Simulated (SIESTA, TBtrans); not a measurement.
# Transport through benzoquinonedithiolate between adatoms on two Ag(111) faces, 3 x 3 cell, part 2 of 3

Which level of theory is enough for the transmission of benzoquinonedithiolate between adatoms on two Ag(111) faces, 3 x 3 cell? The current runs along the third cell vector; the first and last atoms are layers of the leads.

SIESTA 5.4.2 and TBtrans 5.4.2; PBE, numerical atomic orbitals (DZP), PseudoDojo norm-conserving files converted to PSML; other levels are named step by step (the session's first sound run).

So far. Step 2 (Bulk run of the lead): SIESTA lists orbital radii in bohr. The longest on the lead's atoms, 6.90 bohr, is 3.65 Å, so two such orbitals overlap up to 7.30 Å; the nearest atoms of layers two apart are 9.73 Å apart. The projectors of the pseudopotentials let the Hamiltonian reach a little farther than the overlap.

## Step 3: Self-consistent junction, 0 V, case PBE, DZP

This step: PBE, numerical atomic orbitals (DZP), PseudoDojo norm-conserving files converted to PSML; periodic run of the junction (SIESTA 5.4.2).

The junction runs as a periodic cell, and its Hamiltonian is saved for the transmission.

DEV.fdf

```
SystemLabel DEV
NumberOfAtoms 86
NumberOfSpecies 5
%block ChemicalSpeciesLabel
  1 47 Ag
  2 16 S
  3 1 H
  4 6 C
  5 8 O
%endblock ChemicalSpeciesLabel
LatticeConstant 1.0 Ang
%block LatticeVectors
  8.803479 0.000000 0.000000
  4.401740 7.624037 0.000000
  0.000000 0.000000 31.335207
%endblock LatticeVectors
AtomicCoordinatesFormat Ang
%block AtomicCoordinatesAndAtomicSpecies
  0.000000 0.000000 1.198002 1
  1.467247 2.541346 1.198002 1
  2.934493 5.082691 1.198002 1
  2.934493 0.000000 1.198002 1
  4.401740 2.541346 1.198002 1
  5.868986 5.082691 1.198002 1
  5.868986 0.000000 1.198002 1
  7.336233 2.541346 1.198002 1
  8.803479 5.082691 1.198002 1
  1.467247 0.847115 3.594005 1
  2.934493 3.388461 3.594005 1
  4.401740 5.929806 3.594005 1
  4.401740 0.847115 3.594005 1
  5.868986 3.388461 3.594005 1
  7.336233 5.929806 3.594005 1
  7.336233 0.847115 3.594005 1
  8.803479 3.388461 3.594005 1
  10.270726 5.929806 3.594005 1
  2.934493 1.694230 5.990009 1
  4.401740 4.235576 5.990009 1
  5.868986 6.776922 5.990009 1
  5.868986 1.694230 5.990009 1
  7.336233 4.235576 5.990009 1
  8.803479 6.776922 5.990009 1
  8.803479 1.694230 5.990009 1
  10.270726 4.235576 5.990009 1
  11.737973 6.776922 5.990009 1
  4.401740 2.541346 8.146412 1
  3.423112 1.976309 10.308949 2
  5.773616 3.333413 11.328209 3
  3.998230 2.308363 11.909352 4
  5.139811 2.967474 12.128210 4
  2.112688 1.219715 12.925275 5
  3.168133 1.829093 13.053117 4
  5.635355 3.253587 13.490083 4
  6.690800 3.862965 13.617924 5
  3.663678 2.115206 14.414989 4
  4.805257 2.774319 14.633847 4
  3.029871 1.749269 15.214989 3
  5.380372 3.106376 16.234251 2
  4.401740 2.541346 18.396787 1
  1.467247 0.847115 20.553190 1
  2.934493 3.388461 20.553190 1
  4.401740 5.929806 20.553190 1
  4.401740 0.847115 20.553190 1
  5.868986 3.388461 20.553190 1
  7.336233 5.929806 20.553190 1
  7.336233 0.847115 20.553190 1
  8.803479 3.388461 20.553190 1
  10.270726 5.929806 20.553190 1
  2.934493 1.694230 22.949194 1
  4.401740 4.235576 22.949194 1
  5.868986 6.776922 22.949194 1
  5.868986 1.694230 22.949194 1
  7.336233 4.235576 22.949194 1
  8.803479 6.776922 22.949194 1
  8.803479 1.694230 22.949194 1
  10.270726 4.235576 22.949194 1
  11.737973 6.776922 22.949194 1
  0.000000 0.000000 25.345198 1
  1.467247 2.541346 25.345198 1
  2.934493 5.082691 25.345198 1
  2.934493 0.000000 25.345198 1
  4.401740 2.541346 25.345198 1
  5.868986 5.082691 25.345198 1
  5.868986 0.000000 25.345198 1
  7.336233 2.541346 25.345198 1
  8.803479 5.082691 25.345198 1
  1.467247 0.847115 27.741201 1
  2.934493 3.388461 27.741201 1
  4.401740 5.929806 27.741201 1
  4.401740 0.847115 27.741201 1
  5.868986 3.388461 27.741201 1
  7.336233 5.929806 27.741201 1
  7.336233 0.847115 27.741201 1
  8.803479 3.388461 27.741201 1
  10.270726 5.929806 27.741201 1
  2.934493 1.694230 30.137205 1
  4.401740 4.235576 30.137205 1
  5.868986 6.776922 30.137205 1
  5.868986 1.694230 30.137205 1
  7.336233 4.235576 30.137205 1
  8.803479 6.776922 30.137205 1
  8.803479 1.694230 30.137205 1
  10.270726 4.235576 30.137205 1
  11.737973 6.776922 30.137205 1
%endblock AtomicCoordinatesAndAtomicSpecies
XC.Functional GGA
XC.Authors PBE
PAO.BasisSize DZP
PAO.EnergyShift 0.01 Ry
PAO.SplitNorm 0.15
Mesh.Cutoff 300 Ry
ElectronicTemperature 300 K
Spin non-polarized
MaxSCFIterations 200
SCF.MustConverge true
SCF.DM.Tolerance 0.0001
SCF.H.Tolerance 0.001 eV
SCF.Mixer.Method Pulay
SCF.Mixer.Weight 0.05
SCF.Mixer.History 10
WriteMullikenPop 1
%block kgrid.MonkhorstPack
  4 0 0 0.0
  0 4 0 0.0
  0 0 2 0.0
%endblock kgrid.MonkhorstPack
%block TS.Elecs
  Left
  Right
%endblock TS.Elecs
%block TS.Elec.Left
  HS ELEC.TSHS
  chemical-potential Left
  semi-inf-direction -A3
  electrode-position 1
  bulk false
  Eta 0.0001 eV
  Out-of-core true
  tbt.Out-of-core false
%endblock TS.Elec.Left
%block TS.Elec.Right
  HS ELEC.TSHS
  chemical-potential Right
  semi-inf-direction +A3
  electrode-position end -1
  bulk false
  Eta 0.0001 eV
  Out-of-core true
  tbt.Out-of-core false
%endblock TS.Elec.Right
%block TS.ChemPots
  Left
  Right
%endblock TS.ChemPots
%block TS.ChemPot.Left
  mu V/2
  contour.eq
    begin
      C-Left
      T-Left
    end
%endblock TS.ChemPot.Left
%block TS.Contour.C-Left
  part circle
  from -110.0 eV + V/2 to -10 kT + V/2
  points 40
  method g-legendre
%endblock TS.Contour.C-Left
%block TS.Contour.T-Left
  part tail
  from prev to inf
  points 10
  method g-fermi
%endblock TS.Contour.T-Left
%block TS.ChemPot.Right
  mu -V/2
  contour.eq
    begin
      C-Right
      T-Right
    end
%endblock TS.ChemPot.Right
%block TS.Contour.C-Right
  part circle
  from -110.0 eV - V/2 to -10 kT - V/2
  points 40
  method g-legendre
%endblock TS.Contour.C-Right
%block TS.Contour.T-Right
  part tail
  from prev to inf
  points 10
  method g-fermi
%endblock TS.Contour.T-Right
TS.Elecs.Neglect.Principal true
TS.Contours.Eq.Pole 2.5 eV
%block TS.Contours.nEq
  neq
%endblock TS.Contours.nEq
%block TS.Contour.nEq.neq
  part line
  from -|V|/2 - 5 kT to |V|/2 + 5 kT
  delta 0.02 eV
  method mid-rule
%endblock TS.Contour.nEq.neq
SaveElectrostaticPotential true
DM.UseSaveDM true
SolutionMethod diagon
TS.HS.Save true
```

On the command line:

```sh
OMP_NUM_THREADS=1 mpirun -n 8 siesta DEV.fdf > dzp.scf0.out
```

Output:

```text
[set-up: chosen lines alone; mixer, timer, moment and ruler lines and repeats of a warning are left out throughout]
                           *  WELCOME TO SIESTA  *
reinit: Reading from file DEV.fdf
reinit: System Label: DEV
Semicore shell(s) with  8 electrons included in the valence for Ag
# WARNING: This information might be incomplete!
siesta: System type = bulk
initatomlists: Number of atoms, orbitals, and projectors:     86  1546  1452
redata: Spin configuration                          = none
redata: Mesh Cutoff                                 =   300.0000 Ry
redata: Max. number of SCF Iter                     =      200
Total number of electrons:  1456.000000
siesta: k-grid: Number of k-points = 23
Attempting to read DM from file... Failed...
InitMesh: MESH = 80 x 80 x 360 = 2304000
InitMesh: Mesh cutoff (required, used) =   300.000   304.307 Ry
[...]
iscf     Eharris(eV)        E_KS(eV)     FreeEng(eV)     dDmax    Ef(eV) dHmax(eV)
   scf:    1  -311570.318945  -313590.147031  -313590.209080  1.863259 -0.709425 92.382537
   scf:    2  -308640.038910  -312782.673124  -312782.806749  1.264954 -1.839022139.911755
   scf:    3  -313387.947032  -314224.631875  -314224.763637  1.096183 -1.703185 42.225505
   scf:    4  -314573.830544  -314446.770501  -314446.851596  0.283259 -2.449542 13.640114
   scf:    5  -314051.938049  -314363.796856  -314363.886736  0.888699 -2.761178 56.071527
   scf:    6  -314571.903240  -314521.632685  -314521.708828  0.880532 -2.810673 11.657452
   scf:    7  -314356.735795  -314470.564445  -314470.642318  0.871176 -3.046713 45.010012
   scf:    8  -314455.340980  -314463.848543  -314463.921907  0.083062 -3.137435 47.010272
   scf:    9  -314595.505859  -314555.259048  -314555.362231  0.845830 -3.189684 11.659437
   scf:   10  -314567.245185  -314563.081410  -314563.179777  0.152870 -3.190388  4.631832
   scf:   11  -314562.908376  -314562.996861  -314563.095600  0.003452 -3.188934  4.826945
   scf:   12  -314544.749643  -314555.619332  -314555.745551  0.224783 -3.177916 14.198507
   scf:   13  -314561.446769  -314564.007469  -314564.096102  0.232104 -3.185736  2.138086
   scf:   14  -314563.112947  -314564.052864  -314564.150603  0.080774 -3.191788  2.859650
   scf:   15  -314564.202093  -314564.134849  -314564.230287  0.010719 -3.193653  2.255798
   scf:   16  -314564.405672  -314564.368652  -314564.460072  0.032111 -3.191371  0.460835
   scf:   17  -314564.338994  -314564.358958  -314564.451084  0.009756 -3.191722  0.683889
   scf:   18  -314564.271733  -314564.355832  -314564.445925  0.015727 -3.192216  0.697063
   scf:   19  -314564.376714  -314564.379057  -314564.470369  0.014762 -3.194924  0.242059
   scf:   20  -314564.379392  -314564.379639  -314564.470784  0.002914 -3.195720  0.265482
   scf:   21  -314564.380129  -314564.380361  -314564.471741  0.002679 -3.197064  0.145096
   scf:   22  -314564.381417  -314564.381324  -314564.472808  0.003366 -3.201887  0.094930
   scf:   23  -314564.382190  -314564.381809  -314564.473211  0.000816 -3.203159  0.065328
   scf:   24  -314564.381630  -314564.382131  -314564.473321  0.002082 -3.203969  0.054223
   scf:   25  -314564.382261  -314564.382231  -314564.473485  0.000821 -3.205156  0.019457
   scf:   26  -314564.382150  -314564.382213  -314564.473510  0.000598 -3.205465  0.007653
   scf:   27  -314564.382261  -314564.382238  -314564.473515  0.000172 -3.205676  0.002364
   scf:   28  -314564.382234  -314564.382237  -314564.473517  0.000117 -3.205938  0.003739
   scf:   29  -314564.382253  -314564.382245  -314564.473518  0.000093 -3.205999  0.001631
   scf:   30  -314564.382246  -314564.382246  -314564.473518  0.000072 -3.206161  0.000975
SCF Convergence by DM+H criterion
max |DM_out - DM_in|         :     0.0000720128
max |H_out - H_in|      (eV) :     0.0009753124
SCF cycle converged after 30 iterations
[...]
siesta: E_KS(eV) =          -314564.3822
[...]
Max    1.797442    constrained
[...]
[... cut ...]
[...]
siesta: Final energy (eV):
siesta:  Band Struct. =  -46535.737327
siesta:       Kinetic =  108188.378991
siesta:       Hartree =  897196.729496
siesta:         Edftu =       0.000000
siesta:       Eso     =       0.000000
siesta:    Ext. field =       0.000000
siesta:         Exch. =  -44769.931464
siesta:         Corr. =   -2604.622599
siesta:     Bulk bias =       0.000000
siesta:   Exch.-corr. =  -47374.554063
siesta:  Ion-electron =-1909290.707885
siesta:       Ion-ion =  636715.771215
siesta:       Ekinion =       0.000000
siesta: D3 dispersion =       0.000000
siesta:         Total = -314564.382246
siesta:         Fermi =      -3.206161
[...]
WARNING: BASIS_ENTHALPY and BASIS_HARRIS_ENTHALPY files are deprecated. They will be removed in future releases.
[...]
dhscf: Vacuum level (max, mean) =    2.684700    2.041179 eV
[...]
Job completed
Job completed
```

It took 19 min on 8 MPI ranks of Intel Xeon at 2.60GHz (Ice Lake), shared host; peak memory 2.8 GiB.

Numbers from this step:

| Property | Result |
| --- | --- |
| free energy | -314564.4735 eV |
| Fermi energy | -3.206 eV |
| orbitals | 1546 |

This run is periodic; the leads' self-energies come in only at the next step. The largest force on an atom between the electrode layers is 2.4 eV/Å, so this geometry lies well off its minimum at this level.

## Step 4: T(E) at 0 V, case PBE, DZP

This step: PBE, numerical atomic orbitals (DZP), PseudoDojo norm-conserving files converted to PSML; Hamiltonian of the periodic cell between leads' self-energies (TBtrans 5.4.2).

With the Hamiltonian fixed, the transmission follows on an energy grid along the real axis; no further self-consistency is needed.

TBT.fdf

```
TS.Voltage 0 eV
TBT.HS DEV.TSHS
%block TBT.k
  4 0 0 0.0
  0 4 0 0.0
  0 0 1 0.0
%endblock TBT.k
%block TBT.Contour.line
  from -1.02 eV to 1.02 eV
  delta 0.04 eV
  method mid-rule
%endblock TBT.Contour.line
TBT.T.Bulk true
TBT.DOS.Gf true
TBT.T.Eig 3
TBT.Elecs.Eta 0.0001 eV
%include DEV.fdf
```

On the command line:

```sh
OMP_NUM_THREADS=1 mpirun -n 8 tbtrans TBT.fdf > dzp.tbt0.out
```

Output:

```text
[set-up: chosen lines alone; mixer, timer, moment and ruler lines and repeats of a warning are left out throughout]
                           *  WELCOME TO TBtrans  *
reinit: Reading from file TBT.fdf
reinit: System Label: DEV
tbt: Number of transport k-points = 10
tbt: Electronic temperature (reference)             =  300.0000 K
tbt: No applied bias
tbt:           >> Electrodes <<
tbt: >> Left
tbt:   Chemical shift                               =    0.000000 eV
tbt:   Electronic temperature                       =  300.000000 K
tbt:   Electrode self-energy imaginary Eta          =  0.1000E-03 eV
tbt: >> Right
tbt:   Chemical shift                               =    0.000000 eV
tbt:   Electronic temperature                       =  300.000000 K
tbt:   Electrode self-energy imaginary Eta          =  0.1000E-03 eV
ts:              >> TBtrans contour <<
 Left principal cell is perfect!
 Right principal cell is perfect!
Region (32): [A]-device
  [ 28 -- 59 ]
  [ 1 -- 27 ]
  [ 28 -- 34 ]
  [ 60 -- 86 ]
  [ 41 -- 59 ]
Region (3): [TRI] device region
tbt: [memory] sum of electrode and sparse: 59.593 MB
tbt: Estimated file size of DEV.TBT.nc: 3.034 MB
[...]
Currents (ensure entire Fermi function window):
Left -> Right, V [V] / I [A]:  0.00000     V /  0.00000     A
Left -> Right, V [V] / P [W]:  0.00000     V /  0.00000     W
```

Run time: 8.6 min. Hardware: 8 MPI ranks; peak memory 1.4 GiB.

Numbers from this step:

```
transmission at the Fermi level : 0.1743
open channels of the lead       : 7.685
conductance                     : 0.2732 G₀
```

One spin. Transmission against energy, zero at the Fermi level:

```
energy (eV)  transmission
     -1.000         0.364
     -0.960         0.474
     -0.920         0.515
     -0.880         0.448
     -0.840         0.296
     -0.800         0.144
     -0.720        0.0156
     -0.680       0.00924
     -0.640        0.0221
     -0.560         0.148
     -0.520         0.461
     -0.480          1.55
     -0.440          1.36
     -0.400         0.602
     -0.360         0.305
     -0.280         0.184
     -0.240         0.734
     -0.200         0.149
     -0.120         0.323
     -0.080         0.822
     -0.040         0.658
      0.000         0.174
      0.040        0.0635
      0.080        0.0304
      0.120        0.0172
      0.200       0.00742
      0.240       0.00546
      0.280       0.00586
      0.360       0.00632
      0.400       0.00188
      0.440        9.4e-4
      0.520        5.0e-4
      0.560        3.9e-4
      0.640        2.3e-4
      0.680        1.9e-4
      0.720        1.5e-4
      0.800        1.2e-4
      0.840        1.2e-4
      0.880        1.4e-4
      0.960        2.2e-4
      1.000        3.0e-4
```

At the mean Fermi level; k in fractions of b1, b2. Transmission by k:

```
   k1         k2  weight       t
-0.25  -7.67e-18   0.125  0.1856
    0          0  0.0625  0.2461
  0.5   1.53e-17  0.0625  0.1316
-0.25       0.25   0.125  0.1369
    0       0.25   0.125  0.1856
 0.25       0.25   0.125  0.1951
  0.5       0.25   0.125  0.1724
-0.25        0.5   0.125  0.1724
    0        0.5  0.0625  0.1316
  0.5        0.5  0.0625  0.1832
```

One spin. Table of open channels of the lead by energy, zero at the Fermi level:

```
energy (eV)  open channels of the lead
     -1.000                       5.69
     -0.920                       5.69
     -0.800                       5.69
     -0.720                       5.69
     -0.600                       5.69
     -0.520                       6.06
     -0.440                       6.81
     -0.320                       7.56
     -0.240                       7.68
     -0.160                       7.68
     -0.040                       7.69
      0.000                       7.69
      0.040                       7.69
      0.160                       7.69
      0.240                       7.69
      0.320                       7.31
      0.440                       7.31
      0.520                       7.31
      0.600                       7.31
      0.720                       7.31
      0.800                       7.31
      0.920                       7.31
      1.000                       7.31
```

Eigenchannel transmission against energy, zero at the Fermi level:

```
energy (eV)  channel 1  channel 2  channel 3
     -1.000      0.364     4.9e-4     1.4e-5
     -0.960      0.474     6.3e-4     1.5e-5
     -0.880      0.447    0.00110     1.6e-5
     -0.840      0.295    0.00151     1.6e-5
     -0.800      0.142    0.00213     1.4e-5
     -0.720     0.0108    0.00478     3.2e-6
     -0.680    0.00783     9.4e-4     4.7e-4
     -0.640     0.0143    0.00757     2.3e-4
     -0.560     0.0836     0.0639     1.7e-4
     -0.520      0.261      0.199     2.0e-4
     -0.440      0.951      0.411     3.5e-4
     -0.400      0.426      0.176     5.1e-4
     -0.360      0.193      0.111     8.6e-4
     -0.280     0.0998     0.0800    0.00378
     -0.240      0.636     0.0890    0.00908
     -0.200      0.109     0.0279     0.0113
     -0.120      0.309     0.0123    0.00181
     -0.080      0.804     0.0176     9.5e-4
     -0.040      0.638     0.0188     5.8e-4
      0.000      0.167    0.00662     3.9e-4
      0.040     0.0596    0.00367     2.8e-4
      0.080     0.0273    0.00292     2.1e-4
      0.120     0.0145    0.00248     1.5e-4
      0.200    0.00546    0.00186     9.9e-5
      0.240    0.00381    0.00157     8.2e-5
      0.280    0.00458    0.00122     6.9e-5
      0.360    0.00556     7.1e-4     5.2e-5
      0.400    0.00131     5.3e-4     4.5e-5
      0.440     5.9e-4     3.2e-4     3.9e-5
      0.520     3.4e-4     1.4e-4     2.1e-5
      0.560     2.7e-4     9.7e-5     1.8e-5
      0.640     1.8e-4     3.8e-5     1.5e-5
      0.680     1.5e-4     2.4e-5     1.1e-5
      0.720     1.3e-4     1.6e-5     3.9e-6
      0.800     1.0e-4     1.2e-5     3.3e-6
      0.840     9.4e-5     1.8e-5     9.8e-6
      0.880     9.2e-5     3.5e-5     1.1e-5
      0.960     1.5e-4     6.4e-5     9.7e-6
      1.000     2.3e-4     6.2e-5     9.3e-6
```

The conductance is 0.273 G0. That is a thermal mean; T at the Fermi level itself gives 0.174 G0. By hand: With G0 = 2e²/h = 77.48 µS, G = 0.273 × 77.48 µS = 21.2 µS, a resistance of 47.2 kΩ a cell.

## Step 5: Self-consistent junction, 0 V, case basis SZP

This step: PBE, numerical atomic orbitals (SZP), PseudoDojo norm-conserving files converted to PSML; periodic run of the junction (SIESTA 5.4.2).

Changed here: basis SZP. A smaller basis is cheaper as a rule and a larger one more complete; the conductance shows what that is worth. The electrode was run again at this level first.

Changes to DEV.fdf since step 3:

```diff
@@ -107,3 +107,3 @@
 XC.Authors PBE
-PAO.BasisSize DZP
+PAO.BasisSize SZP
 PAO.EnergyShift 0.01 Ry
```

On the command line:

```sh
OMP_NUM_THREADS=1 mpirun -n 8 siesta DEV.fdf > szp.scf0.out
```

Output:

```text
[...]
initatomlists: Number of atoms, orbitals, and projectors:     86  1060  1452
siesta: k-grid: Number of k-points = 23
Attempting to read DM from file... Failed...
InitMesh: MESH = 80 x 80 x 360 = 2304000
[...]
iscf     Eharris(eV)        E_KS(eV)     FreeEng(eV)     dDmax    Ef(eV) dHmax(eV)
[...]
scf:   28  -314536.087678  -314536.087261  -314536.177790  0.000674 -3.342721  0.108194
   scf:   29  -314536.087362  -314536.087904  -314536.178671  0.003040 -3.343204  0.017064
   scf:   30  -314536.087993  -314536.087958  -314536.178694  0.000374 -3.343223  0.002718
   scf:   31  -314536.087968  -314536.087963  -314536.178694  0.000055 -3.343231  0.000937
[...]
SCF Convergence by DM+H criterion
max |DM_out - DM_in|         :     0.0000546197
max |H_out - H_in|      (eV) :     0.0009365483
SCF cycle converged after 31 iterations
siesta:         Total = -314536.087963
siesta:         Fermi =      -3.343231
dhscf: Vacuum level (max, mean) =    3.039539    2.368272 eV
Job completed
```

Run time: 8.7 min. Hardware: 8 MPI ranks; peak memory 2.4 GiB.

This step gave:

```
free energy  : -314536.1787 eV
Fermi energy : -3.343 eV
orbitals     : 1060
```

The largest force on an atom between the electrode layers is 3.8 eV/Å, so this geometry lies far from its minimum at this level.

[end of part 2 of 3]

[Logs are printed without paths, hosts, clocks, repeated set-up lines and the standing remarks that a program may print on its own settings, such as how far it seeks lower states.]

[Hosts, paths, dates, database ids (printed as entryN), source tags and the programs' standing remarks are cut or masked in the printed files.]

[The hand estimate by Mott's formula is printed only where it lies within 25 % of the full integral.]
